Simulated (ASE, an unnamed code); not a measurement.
# Relaxing graphene/graphane periodic stack (74 atoms), part 2 of 2

Aim: bring graphene/graphane periodic stack (74 atoms) to a nearby minimum of the energy and see what moves.

unnamed code; Kohn-Sham DFT, PBE+D4, PAW (set soft_2), plane waves.

So far. Step 3 (Relaxation): The relaxation changed the energy by -4.51 meV/atom, and atoms moved by 0.017 Å r.m.s., 0.034 Å at most.

**5. Single point at the relaxed geometry**

The electronic structure is read at the final geometry, in a run of its own.

Contents of input.yaml:

```yaml
crystal:
  lattice:
    - [8.8342, 0.0, 0.0]
    - [-4.4171, 7.65064, 0.0]
    - [0.0, 0.0, 8.34]
  atoms:
    - { symbol: C, position: [0.25635, 0.89732, 0.99947] }
    - { symbol: C, position: [0.20509, 0.71783, 0.99921] }
    - { symbol: C, position: [0.33333, 0.66658, 0.9987] }
    - { symbol: C, position: [0.28204, 0.48709, 0.99848] }
    [... 64 atom lines left out ...]
    - { symbol: H, position: [0.93405, 0.08722, 0.65957] }
    - { symbol: H, position: [0.9338, 0.92055, 0.33887] }
    - { symbol: C, position: [0.93404, 0.5873, 0.52651] }
    - { symbol: C, position: [0.93399, 0.42059, 0.47182] }
    - { symbol: H, position: [0.93417, 0.58741, 0.65941] }
    - { symbol: H, position: [0.93396, 0.42051, 0.33891] }
kpoints:
  mp_grid: { grid: [2, 2, 2] }
hamiltonian:
  xc: pbe
  dispersion: d4
scf:
  occupations: { method: fermi_dirac, width: 0.025 }
output:
  forces: true
  stress: true
  populations: true
  dos:
    method: { smearing: { sigma: 0.1 } }
    de: 0.1
    projected:
      site_lists:
        C: [C]
        H: [H]
        layer_1: [0, 1, 2, 3, 4, 5, 6, 7, 8, 9, 10, 11, 12, 13, 14, 15, 16, 17, 18, 19, 20, 21, 22, 23, 24, 25]
        layer_2: [26, 27, 28, 29, 30, 31, 32, 33, 34, 35, 36, 37, 38, 39, 40, 41, 42, 43, 44, 45, 46, 47, 48, 49, 50, 51, 52, 53, 54, 55, 56, 57, 58, 59, 60, 61, 62, 63, 64, 65, 66, 67, 68, 69, 70, 71, 72, 73]
  eigenvalues: true
  write_density: true
  write_potential: true
  volumetric_format: npy
  elf: true
```

Run with:

```sh
$ dft run input.yaml --threads 4 --pin off --max-ram 8192MiB --backend cpu --events-out ev --progress --plain --runs-dir out
```

Numbers of over 12 decimals in the logs are rounded to 6 here.

The log of the run:

```text
[...]
Crystal: 74 atoms, lattice volume = 563.678 Å³
Basis set: ecut = 420 eV, 11037 PW (Γ), exchange–correlation on 120×120×120 points (8 copies of the dense FFT grid, shifted against one another)
Bands: 186, of which v1, the nominal top of the filled ones, is band 112 counted from 1 (111 counted from 0)
Symmetry: 1 space group operations
[...]
k-points: 8
[...]
SCF iter   1: F=—  HF=-12941.272507 eV  |F-HF|=—  |Δ(HF+E_count)|=         —  Δρ=5.56e-3  dr2=1.10e0  ethr=1.77e-3  ⟨swp⟩=6.0  Hψ=6696  notcnv=0  defer=154
[...]
SCF iter   8: F=-12940.760635 eV  HF=-12940.760635 eV  |F-HF|=1.62e-8  |Δ(HF+E_count)|=   2.97e-7  Δρ=3.42e-6  dr2=5.75e-8  ethr=4.46e-11  ⟨swp⟩=26.8  Hψ=15115  notcnv=0
SCF 1 converged in 8 iterations: F = -12940.760635 eV  dr2 = 5.75e-8
[...]
SCF converged after 8 iterations
Free energy (F): -12940.760635 eV
[...]
Internal energy: -12940.760635 eV  (E = F + TS)
E sigma→0 (E₀):  -12940.760635 eV
Fermi energy:    5.401703 eV
[...]
--- Forces (eV/Å), atoms counted from 1 ---
  atom   1  C      0.00364706     0.00232165     0.00276000
  atom   2  C     -0.00358906     0.00536635    -0.00047519
  atom   3  C     -0.00490935    -0.00311736     0.00107792
  atom   4  C      0.00349234    -0.00388756     0.00034082
  atom   5  C      0.00088816     0.00347728     0.00044803
  atom   6  C      0.00157102     0.00071185    -0.00065361
  atom   7  C      0.00390668    -0.00467069    -0.00171508
  atom   8  C      0.00050164    -0.00456190     0.00102526
  atom   9  C      0.00118706     0.00222004     0.00051986
  atom  10  C     -0.00284039     0.00386567     0.00056135
  atom  11  C      0.00302300    -0.00266998     0.00238565
  atom  12  C     -0.00859461    -0.00310432    -0.00093875
  atom  13  C      0.00643815    -0.00307453    -0.00094975
  atom  14  C     -0.00427941    -0.00043180     0.00259216
[...]
atom  73  H      0.00225835     0.00066999    -0.01077928
  atom  74  H     -0.00001874    -0.00081633     0.01183999
  max |Σ_I F_I| component: 3.39e-5 eV/Å
--- Stress (GPa, compression-positive) ---
       -0.161651      -0.000232       0.003453
       -0.000234      -0.164486      -0.001009
        0.003455      -0.001009      -0.554209
  P = ⅓ Tr σ = -0.2934 GPa (-2.934 kbar)
--- Band table (eV; the first three rows and the last of 8) ---
[...]
--- Löwdin populations: 74 sites ---
  site symbol       q [e]
     0      C      3.9632
     1      C      3.9636
     2      C      3.9635
[...]
73      H      0.8616
  spilling = 0.007943 (of n_electrons = 224.000000)
```

It took 19 s on 4 threads of Intel Xeon 6975P-C (Granite Rapids), shared host; peak memory 2.6 GiB; 63 s of CPU time.

Numbers from this run:

- free energy: -12940.7606 eV
- free energy per atom: -174.8751 eV/atom
- SCF cycles: 8
- pressure: -0.2934 GPa
- r.m.s. force component: 0.006 eV/Å
- longest force: 0.01679 eV/Å
- Fermi energy: 5.402 eV
- spilling of the projection: 0.007943

Löwdin charges by element and coordination (they lack the spilled electrons, 0.024 e an atom on average):

```
element  coordination  atoms  mean charge (e)  spread   least    most
      C           all     50          -0.0308  0.0701  -0.104  0.0368
      C             3     26           0.0365  1.0e-4  0.0363  0.0368
      C             4     24           -0.104  2.0e-4  -0.104  -0.103
      H           all     24            0.138  1.0e-4   0.138   0.139
```

By region:

```
 region  atoms  mean length of the force (eV/Å)
layer 1     26                            0.005
layer 2     48                            0.012
```

States in the cell by windows of 1 eV, zero at the Fermi level; the larger projections on atomic orbitals stand beside the total:

```
from (eV)  to (eV)  total   C p  layer 2  layer 1  H s  C s
      -18      -17    6.0   1.6      3.0      2.9  0.4  3.9
      -17      -16   12.0   4.0      5.9      5.9  0.6  7.1
      -16      -15    2.1   0.7      1.6      0.5  0.2  1.2
      -15      -14   14.1   5.6      6.9      7.1  0.6  7.7
      -14      -13    5.6   2.8      2.9      2.7  0.3  2.5
      -13      -12    6.8   3.6      2.0      4.7  0.2  2.8
      -12      -11   10.8   6.4      6.4      4.3  0.6  3.7
      -11      -10    8.4   6.3      3.2      5.0  0.9  1.1
      -10       -9   17.4   9.1     14.5      2.7  3.2  4.9
       -9       -8   10.6   9.2      1.1      9.4  0.1  1.1
       -8       -7   15.7  13.7      6.2      9.3  1.1  0.7
       -7       -6   23.6  21.2     11.0     12.4  1.7  0.6
       -6       -5   15.3  13.7      8.8      6.4  0.4  1.1
       -5       -4   25.8  22.8     16.5      9.2  2.7  0.2
       -4       -3   21.4  14.0     17.4      4.0  7.1  0.2
       -3       -2   12.0  11.2      7.2      4.8  0.5  0.3
       -2       -1    5.6   5.6      3.0      2.6  0.0  0.0
       -1        0    0.9   0.9      0.9      0.0  0.0  0.0
        0        1    2.5   2.5      0.0      2.5  0.0  0.0
        1        2    5.0   4.8      0.0      4.8  0.0  0.0
        2        3    3.2   2.9      0.1      2.8  0.1  0.0
        3        4    6.8   5.1      1.0      4.9  0.8  0.1
        4        5    4.1   1.4      1.9      0.8  1.0  0.3
```

Between -21 and -18 eV lie 10 more states.

The levels nearest the highest filled one (over half full), pooled over k-points and spins:

```
level less the highest filled one (eV)  occupation
                                -0.948           2
                                -0.948           2
                               -0.0012           2
                               -9.0e-4           2
                               -3.0e-4           2
                                     0           2
                                  1.82           0
                                  1.82           0
                                  1.82           0
                                  1.82           0
                                  1.82           0
                                  1.82           0
```

Planar average of the electrostatic potential energy along the normal, with the Fermi level as zero, after a running mean with a triangular window 4 Å wide at its base:

```
height (Å)  potential energy (eV)
       0.0                  -9.65
       0.3                  -9.05
       0.4                  -8.41
       0.7                  -6.75
       1.0                  -4.92
       1.1                  -4.01
       1.4                  -2.23
       1.7                  -0.73
       1.8                  -0.18
       2.1                   0.27
       2.4                  -0.25
       2.6                  -1.51
       2.8                  -2.27
       3.1                  -3.85
       3.3                  -5.40
       3.5                  -6.16
       3.8                  -7.47
       4.0                  -8.24
       4.2                  -8.34
       4.4                  -7.91
       4.7                  -6.80
       4.9                  -6.09
       5.1                  -4.56
       5.4                  -2.99
       5.6                  -2.21
       5.8                  -0.76
       6.1                   0.13
       6.4                   0.11
       6.5                  -0.26
       6.8                  -1.54
       7.1                  -3.23
       7.2                  -4.14
       7.5                  -5.97
       7.8                  -7.74
       7.9                  -8.51
       8.2                  -9.52
```

Valence density in the ca plane at fractional y = 0.102, with atoms of C and H within 0.2 Å of it. It is the smooth field of the valence electrons, not physical close to the nuclei.

Ten even steps from '_' (0.0 e/Å³) to '@' (1.9 e/Å³), each cell a mean:
```
@@++..____________..--%%@@%%##++::______..--##
@@++::____________..--%%@@%%%%##::______..--%%
%%++::____________..==##%%++--::..______..--##
%%++..________..::--++%%**::..__________..--##
@@++::________--**##%%@@**::____________..--%%
@@**::______..==%%%%@@@@**::____________..==%%
@@**::________..--==++**==..____________..==%%
**==..____________..::::::..______________::++
::..______________________________________..::
....________________________________________..
::..________________..::....______________..::
++--..______________::++++--::..__________::++
@@++::____________..--%%@@%%**++::______..--%%
%%==..____________..--%%@@%%%%##::________--**
--::______________..==##%%++--::..________..::
..____________..::--++%%**::..______________..
..__________..--**##%%@@**::________________..
--::________..==%%%%@@@@**::______________..::
##==..________..--==++**==..______________::**
@@**::____________..::::::..____________..==%%
@@++::________________..________________..--##
**==..____________________________________::++
++--..______________........______________::==
**==..______________::==++--::..__________::++
```
Columns run along c (8.3 Å), rows up along a (8.8 Å). Atoms in or near the plane, at fractional coordinates: C at (0.00, 0.18), C at (0.00, 0.74), C at (0.47, 0.27), H at (0.34, 0.27), C at (0.53, 0.43), H at (0.66, 0.43), C at (0.47, 0.77), H at (0.34, 0.77), C at (0.53, 0.93), H at (0.66, 0.93).

ELF in the ca plane at fractional y = 0.102, with atoms of C and H within 0.2 Å of it. It is the smooth field of the valence electrons, not physical close to the nuclei.

Ten even steps from '_' (0.05 × 1e-1) to '@' (9.95 × 1e-1), each cell a mean:
```
@@%%**--__________::++==::**@@@@@@++__..++##%%
####**--__________::++==..**@@@@@@++__..++####
++**++--____..::::--**%%****##@@%%--__..==**++
%%##**--____++%%##**##%%%%++------____..==##%%
####**--__..@@@@@@%%==--**==..________::++####
::++**--__..@@@@@@%%--::++--..________::++**--
::++**--____##@@@@##++++**--__________::++**--
****++::____::====----==--..__________..--++**
==--::..______________..________________..--==
::....____________________________________..::
----::______________::----::::::::______..::--
****==::__________..==**++++##%%%%::__..--++**
%%%%**--__________::++++::**@@@@@@++__..++##%%
%%##**--__________::++==..**@@@@@@**__..==##%%
++==::..____..::::--**%%****%%@@@@==____..--==
..__________**%%##**##%%%%++------__________..
..________::@@@@@@%%==--**==..______________..
----::..__::@@@@@@%%--::++--..__________..----
++++++::____##@@%%##++++**--__________..==++++
::++**--____::====----==--..__________::++**==
==****--______________..______________::++**++
####++::______________________________..==**##
****==::____________..----::::::..____..--++**
****++::__________..==**++++##%%%%::__..--++**
```
Columns run along c (8.3 Å), rows up along a (8.8 Å). Atoms in or near the plane, at fractional coordinates: C at (0.00, 0.18), C at (0.00, 0.74), C at (0.47, 0.27), H at (0.34, 0.27), C at (0.53, 0.43), H at (0.66, 0.43), C at (0.47, 0.77), H at (0.34, 0.77), C at (0.53, 0.93), H at (0.66, 0.93).

Mean Löwdin charges: C -0.03, H +0.14 e (they miss 0.79 % of the electrons, so they add up to more than the cell's charge). Charges this small depend on the projection, at times even in sign.

The surroundings of C55, whose charge lies farthest from its element's mean, nearest first, numbered as they follow in the input and with coordinates relative to it.

```
atom      x      y      z  distance (Å)  bonds  Löwdin charge (e)
 C55   0.00   0.00   0.00          0.00      4              -0.10
 H57   0.00   0.00   1.11          1.11      1               0.14
 C60  -1.47   0.00  -0.46          1.54      4              -0.10
 C72   0.74   1.27  -0.46          1.54      4              -0.10
 C56   0.74  -1.28  -0.46          1.54      4              -0.10
 H62  -1.47   0.00  -1.57          2.15      1               0.14
 H58   0.74  -1.28  -1.57          2.15      1               0.14
 H74   0.74   1.27  -1.57          2.15      1               0.14
```

The column of bonds counts only the pairs C-C within 1.93 Å, C-H within 1.39 Å; other neighbours, such as metal atoms beside each other in a compound, aren't counted, and periodic images can show an atom twice.

**6. Summary of results**

| Item | Value |
| --- | --- |
| energy change in the relaxation | -4.508 meV/atom |
| r.m.s. displacement | 0.017 Å |
| largest displacement | 0.034 Å |
| free energy per atom | -174.8751 eV/atom |
| density | 1.84 g/cm³ |
| pressure | -0.2934 GPa |
| r.m.s. force component | 0.006 eV/Å |
| wall time of the 3 DFT runs | 72 s |

In words: Relaxation lowers the energy by 4.51 meV/atom and moves atoms by 0.017 Å r.m.s.; the r.m.s. force component goes from 0.44 to 0.006 eV/Å, the pressure goes from -0.37 to -0.29 GPa. By the final cutoffs no bond was broken or made. The r.m.s. move is of the size of the random displacements put into the start (0.017 Å r.m.s. in three dimensions). From the first step to the last the energy fell by 0.334 eV, and the largest move was 0.034 Å (C64). The C-H bonds go from 1.106 Å (spread 0.012) to 1.109 Å (spread 0.000). With the cutoffs above, 52 % of C atoms have 3 and all H atoms have 1 bonded neighbour. No gap is quoted: the bands of a honeycomb sheet meet or nearly meet at one point of the zone, so the spacing of levels depends on whether the mesh holds it and on how the neighbours disturb the sheet.

[Logs are printed without paths, hosts, clocks, repeated set-up lines and the standing remarks that a program may print on its own settings, such as how far it seeks lower states.]

[Hosts, paths, dates, database ids (printed as entryN), source tags and the programs' standing remarks are cut or masked in the printed files.]
